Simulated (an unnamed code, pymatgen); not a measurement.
# TiSi₂P₃Rh: how the pattern answers strain component yy

```cif
data_sample
_cell_length_a 4.72684
_cell_length_b 5.07605
_cell_length_c 5.80179
_cell_angle_alpha 109.3033
_cell_angle_beta 110.1418
_cell_angle_gamma 98.3519
_space_group_name_H-M_alt 'P1'
_space_group_IT_number 1
loop_
_space_group_symop_operation_xyz
  'x,y,z'
loop_
_atom_site_label
_atom_site_type_symbol
_atom_site_fract_x
_atom_site_fract_y
_atom_site_fract_z
_atom_site_occupancy
  Rh1 Rh 0.04363 0.01146 0.51067 1
  Ti1 Ti 0.74826 0.17890 0.79333 1
  P1 P 0.12479 0.67187 0.11091 1
  P2 P 0.29458 0.87695 0.86762 1
  P3 P 0.77452 0.20610 0.22116 1
  Si1 Si 0.58690 0.60658 0.34752 1
  Si2 Si 0.41892 0.48202 0.64649 1
```

A made-up structure: cell and coordinates come from a PBE relaxation of a made-up starting structure.

Calculated pattern (pymatgen): kinematic powder X-ray diffraction, neutral independent atoms without anomalous dispersion, Lorentz-polarisation factor of an unpolarised beam without monochromator, isotropic B of 0.44 Å² (Rh), 0.46 Å² (Ti), 0.5 Å² (P) and 0.49 Å² (Si).

Radiation: Fe Kα (mean) X-rays, λ = 1.93735 Å; lines of intensity 0.1 or more. The frame has x along a, y in the ab plane and z along c*. The series: strain component yy, fractional coordinates held.

Lines within 0.002° are merged and each list is scaled to its strongest, cut at its first lines and, in the strained lists, at 1. Unstrained pattern:

```
2θ (°)   d (Å)      I     hkl
22.484  4.9688   90.5     001
24.414  4.5813   99.6     010
25.561  4.3789  100.0  0 1 -1
26.389  4.2438   46.4     100
26.546  4.2192   67.8  1 0 -1
30.364  3.6988    5.8  1 -1 0
```

Strain +0.01: cell a = 4.7268 Å, b = 5.1257 Å, c = 5.8104 Å, α = 109.54°, β = 110.11°, γ = 98.27°; space group P1.

```
2θ (°)      I     hkl
22.484   88.8     001
24.210   99.8     010
25.365  100.0  0 1 -1
26.384   45.5     100
26.541   66.6  1 0 -1
30.245    5.7  1 -1 0
```

Strain +0.03: cell a = 4.7268 Å, b = 5.2252 Å, c = 5.8279 Å, α = 110.01°, β = 110.05°, γ = 98.11°; space group P1.

```tsv
2θ (°)	I	hkl
22.484	85.7	001
23.815	100.0	010
24.987	100.0	0 1 -1
26.375	44.0	100
26.532	64.3	1 0 -1
30.017	5.6	1 -1 0
34.716	27.7	1 1 -1
```

At strain +0.03, 0 1 -1 at 25.561° moves to 24.987°; 010 at 24.414° moves to 23.815°; 001 at 22.484° hardly moves; 1 0 -1 at 26.546° moves to 26.532°. The space group is kept, so lines move without splitting. A line shifts by Δ(2θ) = −2 tan θ Δd/d, more at high angle for equal Δd/d.

Measured cost of this study's runs, whether or not they are used above (TiSi2P3Rh), all on 4 threads of Arm Neoverse V1, shared host:

| program | run | level | atoms | k-mesh | cutoff | runs | wall time |
| --- | --- | --- | --- | --- | --- | --- | --- |
| pymatgen | X-ray powder pattern | – | – | – | – | 3 | 1.6 s each |
| unnamed code | cell relaxation | PBE | 7 | 6×6×6 | 420 eV | 1 | 2.8 min |

[Logs are printed without paths, hosts, clocks, repeated set-up lines and the standing remarks that a program may print on its own settings, such as how far it seeks lower states.]

[A formula made up here can match a known compound.]
